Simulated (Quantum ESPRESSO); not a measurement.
# Hf(0001), 4 layers: parallel layout and speed, part 2 of 3

Which layout of ranks, pools and threads suits Hf(0001), 4 layers? The physics should not care; the clock does.

Quantum ESPRESSO 7.5; plane-wave DFT, PBE, PseudoDojo norm-conserving pseudopotentials.

So far. Step 2 (Ground state: 4 ranks, 4 pools, 1 thread a rank): Inside the slab this potential holds the local part of the pseudopotentials, which can be repulsive at the nuclei; only its value in the vacuum has a meaning of its own. Step 3 (Self-consistent run: 4 ranks, 2 pools, 1 thread a rank): Counted from each run's own zero (the Fermi level), the vacuum level differs from the first run's by -2 meV.

## (4) Self-consistent run: 4 ranks, 1 pool, 1 thread a rank

File c2.in:

```
&control
  prefix = 'c2'
  outdir = './out'
  pseudo_dir = './pseudo'
  calculation = 'scf'
  tprnfor = .true.
/
&system
  ibrav = 0
  nat = 4
  ntyp = 1
  ecutwfc = 50
  ecutrho = 200
  occupations = 'smearing'
  smearing = 'mv'
  degauss = 0.02
  assume_isolated = 'esm'
  esm_bc = 'bc1'
/
&electrons
  conv_thr = 1e-07
  mixing_beta = 0.4
  electron_maxstep = 120
  mixing_mode = 'local-TF'
/
ATOMIC_SPECIES
  Hf  178.4900  Hf.dojo-sr-pbe-0.4.1-standard.upf
CELL_PARAMETERS angstrom
  3.20000000000000 0.00000000000000 0.00000000000000
  1.60000000000000 2.77128129211020 0.00000000000000
  0.00000000000000 0.00000000000000 23.59360000000000
ATOMIC_POSITIONS crystal
  Hf  0.666666666700 0.666666666700 -0.160924996609
  Hf  0.000000000000 0.000000000000 -0.053641665536
  Hf  0.666666666700 0.666666666700 0.053641665536
  Hf  0.000000000000 0.000000000000 0.160924996609
K_POINTS automatic
  12 12 1 0 0 0
```

The run is started by

```console
> OMP_NUM_THREADS=1 mpirun -n 4 pw.x -nk 1 -in c2.in > c2.out
```

What it wrote:

```text
[banner, memory and clock lines left out]
Program PWSCF v.7.5 starts
[...]
Message from routine setup:
[...]
number of electrons       =        48.00
     number of Kohn-Sham states=           29
     kinetic-energy cutoff     =      50.0000  Ry
     charge density cutoff     =     200.0000  Ry
[...]
number of k points=    19  Marzari-Vanderbilt smearing, width (Ry)=  0.0200
[...]
Dense  grid:    67491 G-vectors     FFT dimensions: (  27,  27, 216)
[...]
negative rho (up, down):  1.014E-05 0.000E+00
     Starting wfcs are   40 randomized atomic wfcs
[...]
estimated scf accuracy    <       1.65149874 Ry
[...]
estimated scf accuracy    <       0.50148718 Ry
[...]
estimated scf accuracy    <       0.12080372 Ry
[...]
estimated scf accuracy    <       0.19153361 Ry
[...]
estimated scf accuracy    <       0.19807161 Ry
[...]
estimated scf accuracy    <       0.06844962 Ry
[...]
estimated scf accuracy    <       0.08728795 Ry
[...]
estimated scf accuracy    <       0.04966718 Ry
[...]
estimated scf accuracy    <       0.04171736 Ry
[...]
estimated scf accuracy    <       0.03552616 Ry
[...]
estimated scf accuracy    <       0.01748794 Ry
[...]
estimated scf accuracy    <       0.01615352 Ry
[...]
estimated scf accuracy    <       0.01405365 Ry
[...]
estimated scf accuracy    <       0.00931483 Ry
[...]
estimated scf accuracy    <       0.00143332 Ry
[...]
estimated scf accuracy    <       0.00022860 Ry
[...]
estimated scf accuracy    <       0.00011555 Ry
[...]
estimated scf accuracy    <       0.00049342 Ry
[...]
estimated scf accuracy    <       0.00042241 Ry
[...]
estimated scf accuracy    <       0.00027385 Ry
[...]
estimated scf accuracy    <       0.00005932 Ry
[...]
estimated scf accuracy    <       0.00000587 Ry
[...]
estimated scf accuracy    <       0.00000066 Ry
[...]
estimated scf accuracy    <       0.00000029 Ry
[...]
estimated scf accuracy    <       0.00000121 Ry
[...]
estimated scf accuracy    <       0.00000035 Ry
[...]
estimated scf accuracy    <       0.00000011 Ry
[...]
the Fermi energy is    -4.3507 ev
!    total energy              =    -451.15944941 Ry
     estimated scf accuracy    <       0.00000008 Ry
     smearing contrib. (-TS)   =      -0.00277792 Ry
     internal energy E=F+TS    =    -451.15667149 Ry
[...]
one-electron contribution =    5632.52267210 Ry
     hartree contribution      =   -2834.05219855 Ry
     xc contribution           =    -113.75149591 Ry
     ewald contribution        =   -3135.87564913 Ry
     convergence has been achieved in  28 iterations
[...]
Total force =     0.057428     Total SCF correction =     0.001430
[...]
```

Run time: 69 s. Hardware: 4 MPI ranks of Arm Neoverse V2, shared host; peak memory 0.31 GiB; 4.6 min of CPU time.

The program's own clock; routines nest. Time by routine:

```
     routine  wall time (s)   calls
       PWSCF          68.68       1
   electrons          67.28       1
     c_bands          58.85      28
     cegterg          54.87     534
       h_psi          44.41    4023
        fftw          37.65  107474
    vloc_psi          34.63    4023
    sum_band           6.23      28
      calbec           5.04    4099
h_psi:calbec           4.85    4023
  add_vuspsi            4.8    4023
     cdiaghg           2.72    4004
     mix_rho           1.82      28
        ffts           1.07    2149
```

Counted from each run's own zero (the Fermi level), the vacuum level differs from the first run's by -2 meV.

## (5) SCF with pw.x: 2 ranks, 2 pools, 2 threads a rank

c3.in, as its differences from the input of step 4:

```diff
@@ -1,3 +1,3 @@
 &control
-  prefix = 'c2'
+  prefix = 'c3'
   outdir = './out'
```

The run is started by

```console
> OMP_NUM_THREADS=2 mpirun -n 2 pw.x -nk 2 -in c3.in > c3.out
```

What it wrote:

```text
[banner, memory and clock lines left out]
Program PWSCF v.7.5 starts
[...]
Message from routine setup:
[...]
number of electrons       =        48.00
     number of Kohn-Sham states=           29
     kinetic-energy cutoff     =      50.0000  Ry
     charge density cutoff     =     200.0000  Ry
[...]
number of k points=    19  Marzari-Vanderbilt smearing, width (Ry)=  0.0200
[...]
Dense  grid:    67491 G-vectors     FFT dimensions: (  27,  27, 216)
[...]
negative rho (up, down):  1.014E-05 0.000E+00
     Starting wfcs are   40 randomized atomic wfcs
[...]
estimated scf accuracy    <       1.65362093 Ry
[...]
estimated scf accuracy    <       0.49637017 Ry
[...]
estimated scf accuracy    <       0.12456193 Ry
[...]
estimated scf accuracy    <       0.20140895 Ry
[...]
estimated scf accuracy    <       0.13431290 Ry
[...]
estimated scf accuracy    <       0.04833790 Ry
[...]
estimated scf accuracy    <       0.09073068 Ry
[...]
estimated scf accuracy    <       0.01465087 Ry
[...]
estimated scf accuracy    <       0.01604811 Ry
[...]
estimated scf accuracy    <       0.04110035 Ry
[...]
estimated scf accuracy    <       0.02521030 Ry
[...]
estimated scf accuracy    <       0.01864142 Ry
[...]
negative rho (up, down):  2.472E-04 0.000E+00
[...]
estimated scf accuracy    <       0.00123507 Ry
[...]
negative rho (up, down):  3.441E-05 0.000E+00
[...]
estimated scf accuracy    <       0.01654305 Ry
[...]
negative rho (up, down):  7.052E-04 0.000E+00
[...]
estimated scf accuracy    <       0.01232427 Ry
[...]
negative rho (up, down):  3.614E-04 0.000E+00
[...]
estimated scf accuracy    <       0.00293186 Ry
[...]
estimated scf accuracy    <       0.00046424 Ry
[...]
negative rho (up, down):  7.157E-06 0.000E+00
[...]
estimated scf accuracy    <       0.00002042 Ry
[...]
negative rho (up, down):  6.422E-06 0.000E+00
[...]
estimated scf accuracy    <       0.00006416 Ry
[...]
negative rho (up, down):  7.861E-06 0.000E+00
[...]
estimated scf accuracy    <       0.00005940 Ry
[...]
estimated scf accuracy    <       0.00005449 Ry
[...]
negative rho (up, down):  9.184E-07 0.000E+00
[...]
estimated scf accuracy    <       0.00005057 Ry
[...]
estimated scf accuracy    <       0.00005908 Ry
[...]
estimated scf accuracy    <       0.00006859 Ry
[...]
estimated scf accuracy    <       0.00000122 Ry
[...]
estimated scf accuracy    <       0.00000450 Ry
[...]
estimated scf accuracy    <       0.00000446 Ry
[...]
estimated scf accuracy    <       0.00000121 Ry
[...]
estimated scf accuracy    <       0.00000116 Ry
[...]
estimated scf accuracy    <       0.00000012 Ry
[...]
the Fermi energy is    -4.3506 ev
!    total energy              =    -451.15944945 Ry
     estimated scf accuracy    <       0.00000009 Ry
     smearing contrib. (-TS)   =      -0.00277757 Ry
     internal energy E=F+TS    =    -451.15667187 Ry
[...]
one-electron contribution =    5632.52054055 Ry
     hartree contribution      =   -2834.05005188 Ry
     xc contribution           =    -113.75151141 Ry
     ewald contribution        =   -3135.87564913 Ry
     convergence has been achieved in  31 iterations
[...]
Total force =     0.058085     Total SCF correction =     0.001568
[...]
```

The job ended after 5 min (2 MPI ranks; peak memory 0.3 GiB).

The program's own clock; routines nest. Time by routine:

```
     routine  wall time (s)  calls
       PWSCF          300.3      1
   electrons          295.9      1
     c_bands          252.1     31
        fftw          235.6  60988
     cegterg          227.7    310
       h_psi          219.2   2243
    vloc_psi          207.1   2243
    sum_band          36.88     31
  add_vuspsi            6.2   2243
      calbec            5.9   2283
h_psi:calbec           5.68   2243
     mix_rho           5.61     31
    init_run           3.86      1
     wfcinit           3.64      1
```

Counted from each run's own zero (the Fermi level), the vacuum level differs from the first run's by -2 meV.

## (6) SCF with pw.x: 2 ranks, 1 pool, 2 threads a rank

c4.in, as its differences from the input of step 5:

```diff
@@ -1,3 +1,3 @@
 &control
-  prefix = 'c3'
+  prefix = 'c4'
   outdir = './out'
```

The run is started by

```console
> OMP_NUM_THREADS=2 mpirun -n 2 pw.x -nk 1 -in c4.in > c4.out
```

What it wrote:

```text
[banner, memory and clock lines left out]
Program PWSCF v.7.5 starts
[...]
Message from routine setup:
[...]
number of electrons       =        48.00
     number of Kohn-Sham states=           29
     kinetic-energy cutoff     =      50.0000  Ry
     charge density cutoff     =     200.0000  Ry
[...]
number of k points=    19  Marzari-Vanderbilt smearing, width (Ry)=  0.0200
[...]
Dense  grid:    67491 G-vectors     FFT dimensions: (  27,  27, 216)
[...]
negative rho (up, down):  1.014E-05 0.000E+00
     Starting wfcs are   40 randomized atomic wfcs
[...]
estimated scf accuracy    <       1.64530240 Ry
[...]
estimated scf accuracy    <       0.49386262 Ry
[...]
estimated scf accuracy    <       0.12166590 Ry
[...]
estimated scf accuracy    <       0.19333957 Ry
[...]
estimated scf accuracy    <       0.16898861 Ry
[...]
estimated scf accuracy    <       0.05787397 Ry
[...]
estimated scf accuracy    <       0.06591554 Ry
[...]
estimated scf accuracy    <       0.06889073 Ry
[...]
estimated scf accuracy    <       0.10159361 Ry
[...]
negative rho (up, down):  4.264E-05 0.000E+00
[...]
estimated scf accuracy    <       0.21735154 Ry
[...]
estimated scf accuracy    <       0.25915065 Ry
[...]
negative rho (up, down):  5.042E-05 0.000E+00
[...]
estimated scf accuracy    <       0.21747362 Ry
[...]
estimated scf accuracy    <       0.05085170 Ry
[...]
negative rho (up, down):  1.040E-03 0.000E+00
[...]
estimated scf accuracy    <       0.06482869 Ry
[...]
estimated scf accuracy    <       0.08531819 Ry
[...]
estimated scf accuracy    <       0.00925944 Ry
[...]
negative rho (up, down):  3.237E-04 0.000E+00
[...]
estimated scf accuracy    <       0.00127103 Ry
[...]
negative rho (up, down):  8.908E-04 0.000E+00
[...]
estimated scf accuracy    <       0.00519271 Ry
[...]
negative rho (up, down):  1.218E-05 0.000E+00
[...]
estimated scf accuracy    <       0.00171968 Ry
[...]
estimated scf accuracy    <       0.00025985 Ry
[...]
estimated scf accuracy    <       0.00011743 Ry
[...]
negative rho (up, down):  4.229E-04 0.000E+00
[...]
estimated scf accuracy    <       0.00002174 Ry
[...]
estimated scf accuracy    <       0.00015605 Ry
[...]
estimated scf accuracy    <       0.00000122 Ry
[...]
estimated scf accuracy    <       0.00000342 Ry
[...]
negative rho (up, down):  1.689E-06 0.000E+00
[...]
estimated scf accuracy    <       0.00000298 Ry
[...]
negative rho (up, down):  6.503E-07 0.000E+00
[...]
estimated scf accuracy    <       0.00000117 Ry
[...]
estimated scf accuracy    <       0.00000108 Ry
[...]
negative rho (up, down):  2.649E-06 0.000E+00
[...]
estimated scf accuracy    <       0.00000086 Ry
[...]
the Fermi energy is    -4.3535 ev
!    total energy              =    -451.15944930 Ry
     estimated scf accuracy    <       0.00000001 Ry
     smearing contrib. (-TS)   =      -0.00278007 Ry
     internal energy E=F+TS    =    -451.15666923 Ry
[...]
one-electron contribution =    5632.51144528 Ry
     hartree contribution      =   -2834.04090654 Ry
     xc contribution           =    -113.75155884 Ry
     ewald contribution        =   -3135.87564913 Ry
     convergence has been achieved in  30 iterations
[...]
Total force =     0.056995     Total SCF correction =     0.000438
[...]
```

The job ended after 90 s (2 MPI ranks; peak memory 0.24 GiB).

This step gave:

```
Fermi energy                                                   : -4.354 eV
vacuum line at the lower end of the cell, over the Fermi level : 4.354 eV
vacuum line at the upper end of the cell, over the Fermi level : 4.354 eV
```

The program's own clock; routines nest. Time by routine:

```
     routine  wall time (s)   calls
       PWSCF          89.23       1
   electrons           87.5       1
     c_bands             75      30
     cegterg          66.58     570
       h_psi          55.75    3661
        fftw          46.41  109110
    vloc_psi          45.01    3661
    sum_band              9      30
  add_vuspsi            5.4    3661
      calbec           5.37    3737
h_psi:calbec           5.16    3661
     mix_rho           2.87      30
     cdiaghg           2.45    3642
   init_us_2           1.88    1178
```

Counted from each run's own zero (the Fermi level), the vacuum level differs from the first run's by +1 meV.

## (7) Ground state: 1 rank, 1 pool, 4 threads a rank

c5.in, as its differences from the input of step 6:

```diff
@@ -1,3 +1,3 @@
 &control
-  prefix = 'c4'
+  prefix = 'c5'
   outdir = './out'
```

The run is started by

```console
> OMP_NUM_THREADS=4 pw.x -nk 1 -in c5.in > c5.out
```

What it wrote:

```text
[banner, memory and clock lines left out]
Program PWSCF v.7.5 starts
[...]
Message from routine setup:
[...]
number of electrons       =        48.00
     number of Kohn-Sham states=           29
     kinetic-energy cutoff     =      50.0000  Ry
     charge density cutoff     =     200.0000  Ry
[...]
number of k points=    19  Marzari-Vanderbilt smearing, width (Ry)=  0.0200
[...]
Dense  grid:    67491 G-vectors     FFT dimensions: (  27,  27, 216)
[...]
negative rho (up, down):  1.014E-05 0.000E+00
     Starting wfcs are   40 randomized atomic wfcs
[...]
estimated scf accuracy    <       1.65704927 Ry
[...]
estimated scf accuracy    <       0.52597160 Ry
[...]
estimated scf accuracy    <       0.11822551 Ry
[...]
estimated scf accuracy    <       0.19763879 Ry
[...]
estimated scf accuracy    <       0.21049879 Ry
[...]
estimated scf accuracy    <       0.06827139 Ry
[...]
estimated scf accuracy    <       0.08205719 Ry
[...]
estimated scf accuracy    <       0.06990136 Ry
[...]
estimated scf accuracy    <       0.09447230 Ry
[...]
estimated scf accuracy    <       0.17189574 Ry
[...]
negative rho (up, down):  3.328E-04 0.000E+00
[...]
estimated scf accuracy    <       0.19771323 Ry
[...]
negative rho (up, down):  2.028E-03 0.000E+00
[...]
estimated scf accuracy    <       0.26185736 Ry
[...]
negative rho (up, down):  1.849E-03 0.000E+00
[...]
estimated scf accuracy    <       0.34333181 Ry
[...]
negative rho (up, down):  7.148E-04 0.000E+00
[...]
estimated scf accuracy    <       0.33556966 Ry
[...]
estimated scf accuracy    <       0.32490429 Ry
[...]
negative rho (up, down):  7.764E-04 0.000E+00
[...]
estimated scf accuracy    <       0.02058854 Ry
[...]
negative rho (up, down):  6.390E-05 0.000E+00
[...]
estimated scf accuracy    <       0.01298014 Ry
[...]
negative rho (up, down):  4.820E-07 0.000E+00
[...]
estimated scf accuracy    <       0.00311836 Ry
[...]
negative rho (up, down):  7.918E-04 0.000E+00
[...]
estimated scf accuracy    <       0.01201066 Ry
[...]
negative rho (up, down):  9.749E-04 0.000E+00
[...]
estimated scf accuracy    <       0.00660883 Ry
[...]
negative rho (up, down):  1.259E-04 0.000E+00
[...]
estimated scf accuracy    <       0.00476202 Ry
[...]
negative rho (up, down):  1.294E-08 0.000E+00
[...]
estimated scf accuracy    <       0.00180272 Ry
[...]
negative rho (up, down):  3.386E-07 0.000E+00
[...]
estimated scf accuracy    <       0.00064151 Ry
[...]
negative rho (up, down):  2.310E-04 0.000E+00
[...]
estimated scf accuracy    <       0.00094965 Ry
[...]
negative rho (up, down):  1.192E-04 0.000E+00
[...]
estimated scf accuracy    <       0.00014581 Ry
[...]
negative rho (up, down):  1.262E-05 0.000E+00
[...]
estimated scf accuracy    <       0.00001544 Ry
[...]
negative rho (up, down):  3.576E-08 0.000E+00
[...]
estimated scf accuracy    <       0.00000395 Ry
[...]
estimated scf accuracy    <       0.00000056 Ry
[...]
negative rho (up, down):  9.069E-06 0.000E+00
[...]
estimated scf accuracy    <       0.00000154 Ry
[...]
estimated scf accuracy    <       0.00000038 Ry
[...]
the Fermi energy is    -4.3532 ev
!    total energy              =    -451.15944938 Ry
     estimated scf accuracy    <       0.00000004 Ry
     smearing contrib. (-TS)   =      -0.00277984 Ry
     internal energy E=F+TS    =    -451.15666953 Ry
[...]
one-electron contribution =    5632.49496985 Ry
     hartree contribution      =   -2834.02435285 Ry
     xc contribution           =    -113.75163740 Ry
     ewald contribution        =   -3135.87564913 Ry
     convergence has been achieved in  31 iterations
[...]
Total force =     0.057682     Total SCF correction =     0.000833
[...]
```

Wall time 13 min (1 MPI rank); peak memory 0.21 GiB.

This step gave:

| Item | Value |
| --- | --- |
| Fermi energy | -4.353 eV |
| vacuum line at the lower end of the cell, over the Fermi level | 4.353 eV |
| vacuum line at the upper end of the cell, over the Fermi level | 4.353 eV |

The program's own clock; routines nest. Time by routine:

```
     routine  wall time (s)   calls
       PWSCF          778.7       1
   electrons          767.3       1
        fftw          713.2  110701
     c_bands          648.8      31
     cegterg          631.4     590
       h_psi          628.1    3997
    vloc_psi          616.6    3997
    sum_band          113.4      31
    init_run          10.85       1
     wfcinit          10.62       1
  add_vuspsi           5.87    3997
      calbec           5.62    4073
h_psi:calbec           5.42    3997
     mix_rho           3.94      31
```

Counted from each run's own zero (the Fermi level), the vacuum level differs from the first run's by +1 meV.

(Continued in part 3 of 3.)

[Logs are printed without paths, hosts, clocks, repeated set-up lines and the standing remarks that a program may print on its own settings, such as how far it seeks lower states.]

[Hosts, paths, dates, database ids (printed as entryN), source tags and the programs' standing remarks are cut or masked in the printed files.]

[Maps of the electrostatic potential energy from the unnamed code leave out the sawtooth potential of an applied field or a dipole correction, so their vacuum need not be flat; planar profiles and work functions include it.]
